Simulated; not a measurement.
# Phonon-limited resistivity of MnS (Fm-3m), part 3 of 5

Each step names its level of theory.

So far, resistivity at 300 K (μΩ cm): step 4 (coupling and resistivity: q 2×2×2, k 6×6×6, scattering 8×8×8) 21.7. Also log mean phonon energy ħω_log, spin down (meV): step 4 18.6. The relaxed cell has a = 5.119 Å (conventional setting).

## 5. Electron–phonon run: q 2×2×2, k 8×8×8, scattering 12×12×12

Level of this step: DFT PBE, scalar-relativistic, plane waves, PAW; PAW set soft_1.

The next rung changes the k mesh of the density and its response; the scattering mesh, which samples the Fermi surface.

input.yaml

```yaml
crystal:
  lattice:
    - [0.0, 2.5594052549, 2.5594052549]
    - [2.5594052549, 0.0, 2.5594052549]
    - [2.5594052549, 2.5594052549, 0.0]
  atoms:
    - { symbol: Mn, position: [0.0, 0.0, 0.0], spin: 4.5 }
    - { symbol: S, position: [0.5, 0.5, 0.5], spin: 0.16 }
kpoints:
  mp_grid: { grid: [8, 8, 8] }
hamiltonian:
  xc: pbe
  pseudopotentials: { kind: paw, paw: { folder: soft_1 } }
scf:
  occupations: { method: gaussian, width: 0.15 }
output:
  eigenvalues: true
  populations: true
magnetization:
  spin_polarized: true
phonons:
  method: dfpt
  qmesh: [2, 2, 2]
  temperatures: { t_max: 1000, t_step: 50 }
  qpath:
    path:
      - [[0.0, 0.0, 0.0], [0.5, 0.0, 0.5], [0.625, 0.25, 0.625]]
      - [[0.375, 0.375, 0.75], [0.0, 0.0, 0.0], [0.5, 0.5, 0.5], [0.5, 0.25, 0.75], [0.5, 0.0, 0.5]]
    npoints: 10
  electrical_resistivity:
    mesh: [12, 12, 12]
    temperatures: [20.0, 50.0, 77.0, 100.0, 150.0, 200.0, 300.0, 400.0, 600.0, 800.0]
```

Run with:

```sh
$ dft run input.yaml --threads 8 --pin off --max-ram 20480MiB --backend cpu --events-out ev --progress --plain --runs-dir out
```

Numbers of over 12 decimals in the logs are rounded to 6 here.

Log:

```text
[...]
Crystal: 2 atoms, lattice volume = 33.531 Å³
Basis set: ecut = 420 eV, 645 PW (Γ), exchange–correlation on 50×50×50 points (8 copies of the dense FFT grid, shifted against one another)
Bands: 17, of which v1, the nominal top of the filled ones, is band 11 counted from 1 (10 counted from 0)
Symmetry: 48 space group operations
[...]
k-points: 29 of 512
[...]
Starting moments: Σ|m| = 4.66 μB on 2 of 2 sites
[...]
SCF 1 converged in 11 iterations: F = -4801.848054 eV  dr2 = 3.26e-9
[...]
SCF iter   5: F=-4801.848054 eV  HF=-4801.848054 eV  |F-HF|=4.55e-12  |Δ(HF+E_count)|=  3.64e-12  Δρ=1.02e-7 (↑3.48e-8 ↓1.02e-7)  dr2=6.81e-12  dr2_m=5.82e-13  M=4.603 μB ∫|m|=4.603 μB  ethr=1.00e-12  ⟨swp⟩=4.0  Hψ=3503  notcnv=0
SCF 2 converged in 5 iterations: F = -4801.848054 eV  dr2 = 6.81e-12
[...]
SCF iter   4: F=-4801.848054 eV  HF=-4801.848054 eV  |F-HF|=1.82e-12  |Δ(HF+E_count)|=  9.09e-13  Δρ=8.46e-8 (↑8.30e-8 ↓8.46e-8)  dr2=3.12e-12  dr2_m=8.30e-13  M=4.603 μB ∫|m|=4.603 μB  ethr=1.00e-12  ⟨swp⟩=2.4  Hψ=2072  notcnv=0
SCF 3 converged in 4 iterations: F = -4801.848054 eV  dr2 = 3.12e-12
[...]
SCF iter   5: F=-4801.848054 eV  HF=-4801.848054 eV  |F-HF|=6.37e-12  |Δ(HF+E_count)|=  3.64e-12  Δρ=1.02e-7 (↑3.36e-8 ↓1.02e-7)  dr2=6.59e-12  dr2_m=5.94e-13  M=4.603 μB ∫|m|=4.603 μB  ethr=1.00e-12  ⟨swp⟩=1.4  Hψ=2245  notcnv=0
SCF 4 converged in 5 iterations: F = -4801.848054 eV  dr2 = 6.59e-12
[...]
SCF converged after 5 iterations
Magnetization: 4.6027 μB (12.8013 up, 8.1987 down)
Absolute magnetization: 4.6027 μB (∫|ρ↑−ρ↓|, with the PAW one-centre terms)
[...]
Per-site moments (μB) at R_I (Å): [(4.101975, 1.055755), (0.140893, 1.055755)]
Free energy (F): -4801.848054 eV
[...]
Internal energy: -4801.839048 eV  (E = F + TS)
E sigma→0 (E₀):  -4801.843551 eV
Entropy (-TS):   -0.009006 eV (-4.503 meV/atom)
Fermi energy:    11.062673 eV
[...]
--- Band table (eV; the first three rows and the last of 58) ---
  k-point 0 ↑: bands = [... 7 lower, 7.6797, 7.7849, 7.7849, 9.1166, 9.1166, 9.1166, 13.1602, 19.6749, ... 2 higher]
  k-point 1 ↑: bands = [... 7 lower, 7.2848, 7.7741, 7.7741, 8.6269, 9.6884, 9.6884, 14.0782, 18.5858, ... 2 higher]
  k-point 2 ↑: bands = [... 7 lower, 6.6227, 7.9699, 7.9699, 8.4820, 10.5895, 10.5895, 14.8613, 18.2225, ... 2 higher]
  k-point 28 ↓: bands = [... 7 lower, 6.6753, 12.0175, 12.0175, 12.2504, 12.5800, 12.5892, 17.0220, 18.9642, ... 2 higher]
[...]
ASR residual: 1.133e-4 → 0.000e0 eV/Å²; symmetrization residual: 5.265e-8 eV/Å²
  ASR residual per site (eV/Å²): 1.13e-4 5.06e-5
  Γ frequencies (cm⁻¹): 0.00 0.00 0.00 214.24 214.24 214.24
--- Phonons (arbitrary-q DFPT): 3 irreducible q on the 2×2×2 mesh ---
[...]
interpolated dispersion: 62 rows × 6 modes
[...]
--- Electrical resistivity: potentials and phonons of a 2×2×2 supercell ---
[...]
at the Fermi level of each mesh (of a tensor a third of its trace):
[...]
12×12×12     up              0.5199              3.9041    0.4313    0.4857          17.527
       12×12×12   down              0.4684              2.9435    0.3283    0.4076          18.923
          6×6×6     up              0.3854              3.3505    0.3275    0.3890          18.123
          6×6×6   down              0.4504              2.7980    0.3106    0.3920          19.312
          3×3×3     up              0.3066              3.5013    0.4037    0.5750          18.099
          3×3×3   down              0.3139              2.1929    0.1416    0.1773          19.397
  resistivity on the deck's mesh, µΩ·cm:
[...]
20.00     1.1235e-2              no     1.1235e-2     1.1235e-2     1.1235e-2       2.3259e-2         1.4512e-2
     50.00     7.0310e-1             yes     7.0310e-1     7.0310e-1     7.0310e-1       9.9584e-1         7.2477e-1
     77.00      2.4248e0              no      2.4248e0      2.4248e0      2.4248e0        2.9192e0          2.3183e0
    100.00      4.3514e0              no      4.3514e0      4.3514e0      4.3514e0        4.8632e0          4.0037e0
    150.00      8.8223e0              no      8.8223e0      8.8223e0      8.8223e0        9.2254e0          7.8390e0
    200.00      1.3135e1              no      1.3135e1      1.3135e1      1.3135e1        1.3479e1          1.1547e1
    300.00      2.1283e1              no      2.1283e1      2.1283e1      2.1283e1        2.1680e1          1.8598e1
    400.00      2.9134e1              no      2.9134e1      2.9134e1      2.9134e1        2.9696e1          2.5416e1
    600.00      4.4550e1              no      4.4550e1      4.4550e1      4.4550e1        4.5704e1          3.8832e1
    800.00      5.9894e1              no      5.9894e1      5.9894e1      5.9894e1        6.2052e1          5.2213e1
[...]
vibrations of 8 cells: unjudged by the run; compare a larger repeat
[...]
--- Löwdin populations: 2 sites ---
  site symbol       q [e]    m [muB]
     0     Mn     14.0262     4.3596
     1      S      6.8102     0.2068
  spilling = 0.007793 (of n_electrons = 21.000000)
```

It took 24 s on 8 threads of Arm Neoverse V2, shared host; peak memory 0.74 GiB.

Numbers from this step:

* magnetization: 4.603 μB
* absolute magnetization: 4.603 μB
* site moments: 4.102, 0.1409 μB
* zero point energy: 0.06455 eV/cell
* highest frequency, solved or plainly interpolated: 273.6 cm⁻¹
* Debye temperature (second moment): 341 K
* resistivity at 300 K: 21.28 μΩ cm
* resistivity times mean free path: 11.75, 11.75, 11.75 × 10⁻¹⁶ Ω m² (xx, yy, zz)
* coupling λ by branch: 0.065, 0.0779, 0.0957, 0.0617, 0.0381, 0.0441 (branches by rank of frequency)
* coupling constant λ, spin up: 0.4313
* coupling constant λ, spin down: 0.3283
* log mean phonon energy ħω_log, spin up: 17.53 meV
* log mean phonon energy ħω_log, spin down: 18.92 meV
* density of states at the Fermi level, spin up: 0.5199 states/eV a spin and cell
* density of states at the Fermi level, spin down: 0.4684 states/eV a spin and cell
* transport coupling constant λ_tr, spin up: 0.4857, 0.4857, 0.4857 (xx, yy, zz)

One curve a spin channel. Eliashberg function α²F against phonon energy:

```tsv
phonon energy (meV)	α²F up	α²F tr up	α²F down	α²F tr down
2.5	4.9e-4	1.9e-4	1.0e-4	0
5.0	0.00606	0.00336	0.00171	3.4e-4
7.5	0.0197	0.0191	0.00712	0.00290
10.0	0.0424	0.0476	0.0213	0.0159
12.5	0.219	0.193	0.0788	0.0726
15.0	0.237	0.249	0.198	0.283
17.5	0.0739	0.0719	0.186	0.259
20.0	0.0717	0.0956	0.218	0.352
22.5	0.0602	0.0984	0.0868	0.143
25.0	0.216	0.322	0.152	0.185
27.5	0.280	0.355	0.137	0.135
30.0	0.308	0.433	0.198	0.193
32.5	0.236	0.335	0.154	0.190
```

Resistivity, by row:

```tsv
T (K)	ρ_xx (μΩ cm)	ρ_yy	ρ_zz	ρ by Ziman's lowest order, mean	ρ by relaxation times, mean	within 2 % of the coarser mesh
20	0.01123	0.01123	0.01123	0.02326	0.01451	no
50	0.7031	0.7031	0.7031	0.9958	0.7248	yes
77	2.425	2.425	2.425	2.919	2.318	no
100	4.351	4.351	4.351	4.863	4.004	no
150	8.822	8.822	8.822	9.225	7.839	no
200	13.13	13.13	13.13	13.48	11.55	no
300	21.28	21.28	21.28	21.68	18.6	no
400	29.13	29.13	29.13	29.7	25.42	no
600	44.55	44.55	44.55	45.7	38.83	no
800	59.89	59.89	59.89	62.05	52.21	no
```

By its own test the run is not converged in the mesh. λ = 0.382 and 21.3 μΩ cm at 300 K, against 0.361 and 21.7 in the run with q 2×2×2, k 6×6×6, scattering 8×8×8 (+5.9 % and -1.8 %). The run's own test puts 8 % between its two finest meshes on the component of the resistivity at 300 K that moves most, more than that change. By the run's own test λ of one spin channel moves by 24 % between its two finest scattering meshes.

## 6. Resistivity: finite displacements, step 0.02 Å

Finite displacements in a supercell are the other road to force constants and couplings; here with the base functional.

This step: DFT PBE, scalar-relativistic, plane waves, PAW.

Changes to input.yaml since step 5:

```diff
@@ -9,3 +9,3 @@
 kpoints:
-  mp_grid: { grid: [8, 8, 8] }
+  mp_grid: { grid: [6, 6, 6] }
 hamiltonian:
@@ -21,4 +21,4 @@
 phonons:
-  method: dfpt
-  qmesh: [2, 2, 2]
+  method: fd
+  supercell: [2, 2, 2]
   temperatures: { t_max: 1000, t_step: 50 }
@@ -30,3 +30,5 @@
   electrical_resistivity:
-    mesh: [12, 12, 12]
+    mesh: [8, 8, 8]
     temperatures: [20.0, 50.0, 77.0, 100.0, 150.0, 200.0, 300.0, 400.0, 600.0, 800.0]
+  electron_occupations: "off"
+  amplitude: 0.02
```

Log:

```text
Error: output.populations / output.dos.projected / output.hubbard with phonons.supercell: <of several cells> / phonons.qmesh / phonons.qpoints under method: fd — a phonon run's outputs are those of its first SCF, which here is of several of the deck's cells, or of the first cell that the wavevectors of phonons.qmesh and phonons.qpoints ask for, so that its bands, sites and charge need not be those of one; remove whichever of the keys named beside phonons the deck sets, and ask for the output in a deck without the phonons section
```

Run time: 0.02 s. Hardware: 8 threads; peak memory 0.032 GiB.

The program refused the input before any cycle.

The program's message: “Error: output.populations / output.dos.projected / output.hubbard with phonons.supercell: <of several cells> / phonons.qmesh / phonons.qpoints under method: fd — a phonon run's outputs are those of it …”

## 7. Electron–phonon run: scattering mesh 20×20×20

The next rung changes the scattering mesh, which samples the Fermi surface.

This step: DFT PBE, scalar-relativistic, plane waves, PAW; PAW set soft_1.

input.yaml, the sections that differ from step 6:

```yaml
kpoints:
  mp_grid: { grid: [8, 8, 8] }
phonons:
  method: dfpt
  qmesh: [2, 2, 2]
  temperatures: { t_max: 1000, t_step: 50 }
  qpath:
    path:
      - [[0.0, 0.0, 0.0], [0.5, 0.0, 0.5], [0.625, 0.25, 0.625]]
      - [[0.375, 0.375, 0.75], [0.0, 0.0, 0.0], [0.5, 0.5, 0.5], [0.5, 0.25, 0.75], [0.5, 0.0, 0.5]]
    npoints: 10
  electrical_resistivity:
    mesh: [20, 20, 20]
    temperatures: [20.0, 50.0, 77.0, 100.0, 150.0, 200.0, 300.0, 400.0, 600.0, 800.0]
# crystal, hamiltonian, scf, output, magnetization: as in step 6
```

Log:

```text
[...]
Crystal: 2 atoms, lattice volume = 33.531 Å³
Basis set: ecut = 420 eV, 645 PW (Γ), exchange–correlation on 50×50×50 points (8 copies of the dense FFT grid, shifted against one another)
Bands: 17, of which v1, the nominal top of the filled ones, is band 11 counted from 1 (10 counted from 0)
Symmetry: 48 space group operations
[...]
k-points: 29 of 512
[...]
Starting moments: Σ|m| = 4.66 μB on 2 of 2 sites
[...]
SCF 1 converged in 11 iterations: F = -4801.848054 eV  dr2 = 3.26e-9
[...]
SCF iter   5: F=-4801.848054 eV  HF=-4801.848054 eV  |F-HF|=4.55e-12  |Δ(HF+E_count)|=  3.64e-12  Δρ=1.02e-7 (↑3.48e-8 ↓1.02e-7)  dr2=6.81e-12  dr2_m=5.82e-13  M=4.603 μB ∫|m|=4.603 μB  ethr=1.00e-12  ⟨swp⟩=4.0  Hψ=3503  notcnv=0
SCF 2 converged in 5 iterations: F = -4801.848054 eV  dr2 = 6.81e-12
[...]
SCF iter   4: F=-4801.848054 eV  HF=-4801.848054 eV  |F-HF|=1.82e-12  |Δ(HF+E_count)|=  9.09e-13  Δρ=8.46e-8 (↑8.30e-8 ↓8.46e-8)  dr2=3.12e-12  dr2_m=8.30e-13  M=4.603 μB ∫|m|=4.603 μB  ethr=1.00e-12  ⟨swp⟩=2.4  Hψ=2072  notcnv=0
SCF 3 converged in 4 iterations: F = -4801.848054 eV  dr2 = 3.12e-12
[...]
SCF iter   5: F=-4801.848054 eV  HF=-4801.848054 eV  |F-HF|=6.37e-12  |Δ(HF+E_count)|=  3.64e-12  Δρ=1.02e-7 (↑3.36e-8 ↓1.02e-7)  dr2=6.59e-12  dr2_m=5.94e-13  M=4.603 μB ∫|m|=4.603 μB  ethr=1.00e-12  ⟨swp⟩=1.4  Hψ=2245  notcnv=0
SCF 4 converged in 5 iterations: F = -4801.848054 eV  dr2 = 6.59e-12
[...]
SCF converged after 5 iterations
Magnetization: 4.6027 μB (12.8013 up, 8.1987 down)
Absolute magnetization: 4.6027 μB (∫|ρ↑−ρ↓|, with the PAW one-centre terms)
[...]
Per-site moments (μB) at R_I (Å): [(4.101975, 1.055755), (0.140893, 1.055755)]
Free energy (F): -4801.848054 eV
[...]
Internal energy: -4801.839048 eV  (E = F + TS)
E sigma→0 (E₀):  -4801.843551 eV
Entropy (-TS):   -0.009006 eV (-4.503 meV/atom)
Fermi energy:    11.062673 eV
[...]
--- Band table (eV; the first three rows and the last of 58) ---
  k-point 0 ↑: bands = [... 7 lower, 7.6797, 7.7849, 7.7849, 9.1166, 9.1166, 9.1166, 13.1602, 19.6749, ... 2 higher]
  k-point 1 ↑: bands = [... 7 lower, 7.2848, 7.7741, 7.7741, 8.6269, 9.6884, 9.6884, 14.0782, 18.5858, ... 2 higher]
  k-point 2 ↑: bands = [... 7 lower, 6.6227, 7.9699, 7.9699, 8.4820, 10.5895, 10.5895, 14.8613, 18.2225, ... 2 higher]
  k-point 28 ↓: bands = [... 7 lower, 6.6753, 12.0175, 12.0175, 12.2504, 12.5800, 12.5892, 17.0220, 18.9642, ... 2 higher]
[...]
ASR residual: 1.133e-4 → 0.000e0 eV/Å²; symmetrization residual: 5.265e-8 eV/Å²
  ASR residual per site (eV/Å²): 1.13e-4 5.06e-5
  Γ frequencies (cm⁻¹): 0.00 0.00 0.00 214.24 214.24 214.24
--- Phonons (arbitrary-q DFPT): 3 irreducible q on the 2×2×2 mesh ---
[...]
interpolated dispersion: 62 rows × 6 modes
[...]
--- Electrical resistivity: potentials and phonons of a 2×2×2 supercell ---
[...]
at the Fermi level of each mesh (of a tensor a third of its trace):
[...]
20×20×20     up              0.4926              3.8807    0.4088    0.4589          17.527
       20×20×20   down              0.4665              2.9768    0.3346    0.4137          18.973
       10×10×10     up              0.5064              3.9596    0.4195    0.4783          17.945
       10×10×10   down              0.4670              2.9224    0.3252    0.4039          18.975
          5×5×5     up              0.4039              3.1532    0.2939    0.3597          17.750
          5×5×5   down              0.4320              2.6409    0.2845    0.3586          19.321
  resistivity on the deck's mesh, µΩ·cm:
[...]
20.00     1.1132e-2              no     1.1132e-2     1.1132e-2     1.1132e-2       2.2433e-2         1.5942e-2
     50.00     6.8101e-1              no     6.8101e-1     6.8101e-1     6.8101e-1       9.6257e-1         7.0742e-1
     77.00      2.3439e0             yes      2.3439e0      2.3439e0      2.3439e0        2.8230e0          2.2505e0
    100.00      4.2101e0             yes      4.2101e0      4.2101e0      4.2102e0        4.7077e0          3.8832e0
    150.00      8.5576e0             yes      8.5576e0      8.5576e0      8.5576e0        8.9475e0          7.6056e0
    200.00      1.2764e1             yes      1.2764e1      1.2764e1      1.2764e1        1.3094e1          1.1215e1
    300.00      2.0744e1             yes      2.0744e1      2.0744e1      2.0744e1        2.1125e1          1.8107e1
    400.00      2.8471e1             yes      2.8471e1      2.8471e1      2.8471e1        2.9020e1          2.4806e1
    600.00      4.3726e1             yes      4.3726e1      4.3726e1      4.3726e1        4.4879e1          3.8066e1
    800.00      5.8975e1             yes      5.8975e1      5.8975e1      5.8975e1        6.1143e1          5.1349e1
[...]
vibrations of 8 cells: unjudged by the run; compare a larger repeat
[...]
--- Löwdin populations: 2 sites ---
  site symbol       q [e]    m [muB]
     0     Mn     14.0262     4.3596
     1      S      6.8102     0.2068
  spilling = 0.007793 (of n_electrons = 21.000000)
```

Run time: 46 s. Hardware: 8 threads; peak memory 2.1 GiB.

This step gave:

```yaml
resistivity_at_300_k: 20.74 μΩ cm
resistivity_times_mean_free_path: 11.85, 11.85, 11.85 × 10⁻¹⁶ Ω m² (xx, yy, zz)
coupling_lambda_by_branch: 0.0598, 0.0751, 0.0964, 0.0606, 0.0374, 0.0435 (branches by rank of frequency)
coupling_constant_lambda_spin_up: 0.4088
coupling_constant_lambda_spin_down: 0.3346
log_mean_phonon_energy_omega_log_spin_down: 18.97 meV
density_of_states_at_the_fermi_level_spin_up: 0.4926 states/eV a spin and cell
density_of_states_at_the_fermi_level_spin_down: 0.4665 states/eV a spin and cell
transport_coupling_constant_lambda_tr_spin_up: 0.4589, 0.4589, 0.4589 (xx, yy, zz)
transport_coupling_constant_lambda_tr_spin_down: 0.4137, 0.4137, 0.4137 (xx, yy, zz)
drude_plasma_energy_spin_up: 3.881, 3.881, 3.881 eV (xx, yy, zz)
drude_plasma_energy_spin_down: 2.977, 2.977, 2.977 eV (xx, yy, zz)
```

One curve a spin channel. Table of Eliashberg function α²F by phonon energy:

```tsv
phonon energy (meV)	α²F up	α²F tr up	α²F down	α²F tr down
1	2.7e-5	0	0	0
2	4.2e-4	1.0e-4	1.1e-4	0
3	0.00156	3.8e-4	5.8e-4	0
4	0.00341	0.00128	0.00112	1.0e-4
5	0.00589	0.00316	0.00217	3.4e-4
6	0.0101	0.00742	0.00345	8.3e-4
7	0.0155	0.0148	0.00525	0.00186
8	0.0228	0.0245	0.00851	0.00388
9	0.0307	0.0347	0.0131	0.00768
10	0.0395	0.0447	0.0203	0.0154
11	0.0612	0.0652	0.0360	0.0328
12	0.188	0.154	0.0641	0.0580
13	0.212	0.199	0.0902	0.0850
14	0.408	0.324	0.182	0.188
15	0.203	0.216	0.176	0.247
16	0.0762	0.0803	0.107	0.121
17	0.0584	0.0544	0.120	0.129
18	0.0707	0.0709	0.245	0.378
19	0.0632	0.0741	0.234	0.376
20	0.0653	0.0856	0.218	0.358
21	0.0891	0.133	0.210	0.352
22	0.0221	0.0342	0.0450	0.0707
23	0.102	0.158	0.169	0.265
24	0.155	0.241	0.120	0.145
25	0.196	0.290	0.145	0.175
26	0.222	0.304	0.149	0.167
27	0.250	0.325	0.132	0.134
28	0.281	0.365	0.149	0.141
29	0.265	0.354	0.172	0.170
30	0.305	0.444	0.202	0.197
31	0.160	0.230	0.113	0.128
32	0.221	0.302	0.142	0.170
33	0.0776	0.0970	0.0721	0.0956
```

By its own test the run is not converged in the mesh. λ = 0.373 and 20.7 μΩ cm at 300 K, against 0.382 and 21.3 in the run with q 2×2×2, k 8×8×8, scattering 12×12×12 (-2.6 % and -2.5 %).

(Continued in part 4 of 5.)

[Logs are printed without paths, hosts, clocks, repeated set-up lines and the standing remarks that a program may print on its own settings, such as how far it seeks lower states.]

[Hosts, paths, dates, database ids (printed as entryN), source tags and the programs' standing remarks are cut or masked in the printed files.]
